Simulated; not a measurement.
# WSi2N4/WSi2N4 (MoSi2N4 type multilayer): the gap up the ladder of methods, part 2 of 2

Wanted: a ladder of band gaps for WSi2N4/WSi2N4 (MoSi2N4 type multilayer), cheapest first.

Density functionals, hybrids and G0W0, plane waves, PAW. Known limits of the many-body steps: not at the basis limit; coarse mesh for a sheet; no spin-orbit coupling.

So far. Step 2 (PBEsol on the 9×9×1 mesh): The gap is indirect, with the least direct gap 0.45 eV higher. Step 3 (PBEsol+SOC on the 9×9×1 mesh): The gap stands −0.01 eV against PBEsol.

## 4. HSE06 on the 9×9×1 mesh

The screened hybrid is the usual rung above semilocal functionals: a quarter of exact exchange, cut off beyond a few ångström.

This step: DFT, HSE06, plane waves, PAW; PAW set soft_1.

File input.yaml:

```yaml
crystal:
  lattice:
    - [2.8846045649, 0.0, 0.0]
    - [-1.4423022824, 2.4981408331, 0.0]
    - [0.0, 0.0, 56.3]
  atoms:
    - { symbol: W, position: [0.0, 0.0, 0.4146909965] }
    - { symbol: "N", position: [0.3333333333, 0.6666666667, 0.4367318954] }
    - { symbol: "N", position: [0.3333333333, 0.6666666667, 0.3926288742] }
    - { symbol: Si, position: [0.3333333333, 0.6666666667, 0.4675196504] }
    - { symbol: Si, position: [0.3333333333, 0.6666666667, 0.3618092431] }
    - { symbol: "N", position: [0.6666666667, 0.3333333333, 0.4763229535] }
    - { symbol: "N", position: [0.6666666667, 0.3333333333, 0.3528021674] }
    - { symbol: W, position: [0.0, 0.0, 0.5853090035] }
    - { symbol: "N", position: [0.6666666667, 0.3333333333, 0.6073711258] }
    - { symbol: "N", position: [0.6666666667, 0.3333333333, 0.5632681046] }
    - { symbol: Si, position: [0.6666666667, 0.3333333333, 0.6381907569] }
    - { symbol: Si, position: [0.6666666667, 0.3333333333, 0.5324803496] }
    - { symbol: "N", position: [0.3333333333, 0.6666666667, 0.6471978326] }
    - { symbol: "N", position: [0.3333333333, 0.6666666667, 0.5236770465] }
  periodic: [true, true, false]
kpoints:
  mp_grid: { grid: [9, 9, 1] }
  band_path:
    path: [[0.0, 0.0, 0.0], [0.5, 0.0, 0.0], [0.3333333333, 0.3333333333, 0.0]]
    npoints: 1
hamiltonian:
  xc: hse06
  pseudopotentials: { kind: paw, paw: { folder: soft_1 } }
scf:
  occupations: { method: fixed }
  n_extra_bands: 8
output:
  eigenvalues: true
```

On the command line:

```bash
$ dft run input.yaml --threads 2 --pin off --max-ram 92160MiB --backend cuda --events-out ev --progress --plain --runs-dir out --devices 1 --max-vram 13GiB
```

Numbers of over 12 decimals in the logs are rounded to 6 here.

The log of the run:

```text
[...]
GPUs: using 1 of 1 available (devices: 1).
[...]
davidson cushion auto → on  (no smearing: the cushion is to keep the highest requested band from converging to the state above it; pin scf.eigensolver.cushion to override)
[...]
GPU FFT provider: cuFFT
GPU libraries: cuBLAS 13.8.2, cuFFT 12.4.0, cuSOLVER 12.3.4
Crystal: 14 atoms, lattice volume = 405.706 Å³
Basis set: ecut = 420 eV, 7917 PW (Γ)
[...]
k-point 0: bands = [... 38 lower, -8.8553, -8.2837, -5.6201, -5.5095, -1.8010, -1.8010, -1.7994, -1.7994, ... 4 higher]
  k-point 1: bands = [... 38 lower, -8.6694, -8.2687, -5.9493, -5.9028, -2.0120, -1.9246, -1.8002, -1.7995, ... 4 higher]
  k-point 2: bands = [... 38 lower, -8.8375, -8.3688, -6.8314, -6.8126, -1.8612, -1.7505, -1.6959, -1.6936, ... 4 higher]
  k-point 11: bands = [... 38 lower, -8.7262, -8.7262, -5.9449, -5.9449, -2.9255, -2.9234, 0.2586, 0.2586, ... 4 higher]
  the weakly bound empty levels are not read free of the cell's end (exact_exchange)
[key lines of the parts left out:]
Free energy (F): -26403.589089 eV
Fermi energy:    -5.509509 eV
```

The job ended after 90 s (1 × NVIDIA H100 80GB HBM3 (shared by 6 runs) with 2 threads of AMD EPYC 7R13 (Zen 3), shared host; peak memory 2.5 GiB; 2.1 min of CPU time).

This step gave:

| Property | Result |
| --- | --- |
| gap | 2.584 eV |
| valence top at | Γ |
| conduction bottom at | K |
| least direct gap | 3.019 eV |
| ionisation potential (top face) | 5.509 eV |
| electron affinity (top face) | 2.925 eV |

The gap stands +0.60 eV against PBEsol.

## 5. G0W0@PBEsol, 9×9×1 mesh, 482 empty bands, screening to 65 eV, PAW set soft_1 files

Now the one-shot GW correction: screening in the RPA, then the self-energy of the levels asked for. This step takes PAW set soft_1 files.

This step: G0W0 on PBEsol, plane waves, PAW; PAW set soft_1.

input.yaml, as its differences from that of step 4:

```diff
@@ -23,12 +23,13 @@
   mp_grid: { grid: [9, 9, 1] }
-  band_path:
-    path: [[0.0, 0.0, 0.0], [0.5, 0.0, 0.0], [0.3333333333, 0.3333333333, 0.0]]
-    npoints: 1
 hamiltonian:
-  xc: hse06
-  pseudopotentials: { kind: paw, paw: { folder: soft_1 } }
+  xc: pbesol
+  pseudopotentials: { kind: paw, paw: { folder: soft_1 }, xc_functional: pbe }
 scf:
   occupations: { method: fixed }
-  n_extra_bands: 8
-output:
-  eigenvalues: true
+  convergence: { dr2_threshold: 1.0e-10 }
+gw:
+  n_empty_bands: 482
+  ecut_chi: 65.0
+  qp_bands: [v4, c4]
+  qp_kpoints: band_edges
+  screening: { model: contour_deformation }
```

The log of the run:

```text
GPUs: using 1 of 1 available (devices: 1).
[...]
GPU FFT provider: cuFFT
GPU libraries: cuBLAS 13.8.2, cuFFT 12.4.0, cuSOLVER 12.3.4
Crystal: 14 atoms, lattice volume = 405.706 Å³
Basis set: ecut = 420 eV, 7917 PW (Γ)
Bands: 56, of which v1, the nominal top of the filled ones, is band 42 counted from 1 (41 counted from 0)
Symmetry: 12 space group operations
[...]
k-points: 12 of 81
[...]
0    46     -2.2181   -15.1917    -3.7144   -19.9873  0.7764    -1.1178    -1.1370  root
[...]
11    43     -3.1015   -16.6925    -3.2437   -20.8758  0.7849    -2.1507    -2.1618  root
    11    44     -3.0986   -16.7295    -3.2440   -20.9134  0.7847    -2.1476    -2.1588  root
    11    45     -0.3758   -15.1142    -4.9325   -21.0901  0.7612     0.6985     0.6677  root
    11    46     -0.3758   -15.1142    -4.9325   -21.0901  0.7612     0.6985     0.6677  root
[key lines of the parts left out:]
SCF converged after 15 iterations
Free energy (F): -26044.134346 eV
Fermi energy:    -5.086536 eV
```

Elapsed: 2.2 min, on 1 × NVIDIA H100 80GB HBM3 (shared by 6 runs) with 2 threads; peak memory 2.7 GiB; 3.5 min of CPU time.

This step gave:

```
bands summed                                 : 524
plane waves in the screening matrix          : 429
G0W0 gap on the mesh                         : 2.793 eV
k of the valence top                         : 0, 0, 0
k of the conduction bottom                   : 0.3333, 0.3333, 0
starting gap on the mesh                     : 1.985 eV
least direct G0W0 gap on the computed points : 3.219 eV
```

The gap on the mesh goes from 1.99 eV to 2.79 eV, a correction of +0.81 eV. Between the two edge states, bare exchange in place of the xc potential would open the gap by 5.26 eV, and correlation takes back 4.46 eV.

## 6. All levels together

Times are wall times on 1 × NVIDIA H100 80GB HBM3 (shared by 6 runs) with 2 threads of AMD EPYC 7R13 (Zen 3), shared host, good to a factor of about two. G0W0 rows are gaps on the mesh, lowered by the amount that the mesh misses the start's edges, a rough step that assumes the same correction there, and left as they are where G0W0 moved an edge. Each GW time includes its own self-consistent start, and the row with a band path holds that path's cost.

| level | mesh | empty bands, cutoff | gap (eV) | least direct gap (eV) | time |
| --- | --- | --- | --- | --- | --- |
| PBEsol | 9×9×1 | - | 1.99 | 2.43 | 9.9 s |
| PBEsol+SOC | 9×9×1 | - | 1.97 | 2.21 | 13 s |
| HSE06 | 9×9×1 | - | 2.58 | 3.02 | 90 s |
| G0W0@PBEsol | 9×9×1 | 482, 65 eV | 2.79 | - | 2.2 min |

## 7. Results

| Item | Value |
| --- | --- |
| PBEsol | 1.99 eV |
| PBEsol+SOC | 1.97 eV |
| HSE06 | 2.58 eV |
| G0W0@PBEsol | 2.79 eV (524 bands) |
| how G0W0 is read | gap on the mesh, lowered by the amount that the mesh misses the start's edges, a rough step that assumes the same correction there |
| known limits | not at the basis limit; coarse mesh for a sheet; no spin-orbit coupling |

In words: The lowest rung within 0.25 eV of G0W0@PBEsol is HSE06 (2.58 eV). Of the functionals, HSE06 lies nearest G0W0@PBEsol (−0.21 eV). Spin-orbit coupling changes the PBEsol gap by −0.01 eV; only rows marked SOC hold it. Bands and cutoff are finite, so the gap is not at the basis limit. The miss can reach some tenths of an eV and take either sign; the mesh is an error of its own. The mesh in the plane is coarse for a sheet; gap and any exciton binding can still move on denser ones.

[Paths, hosts, dates, memory and timing lines, banners, echoed tables and standing remarks are left out of the program output.]

[Logs are printed without paths, hosts, clocks, repeated set-up lines and the standing remarks that a program may print on its own settings, such as how far it seeks lower states.]

[Runs of the session that timed out or met a known fault of the program may be left out.]

[Cells called generated may have been cut or substituted from an entry of the Crystallography Open Database or the Materials Project.]

[Hosts, paths, dates, database ids (printed as entryN), source tags and the programs' standing remarks are cut or masked in the printed files.]
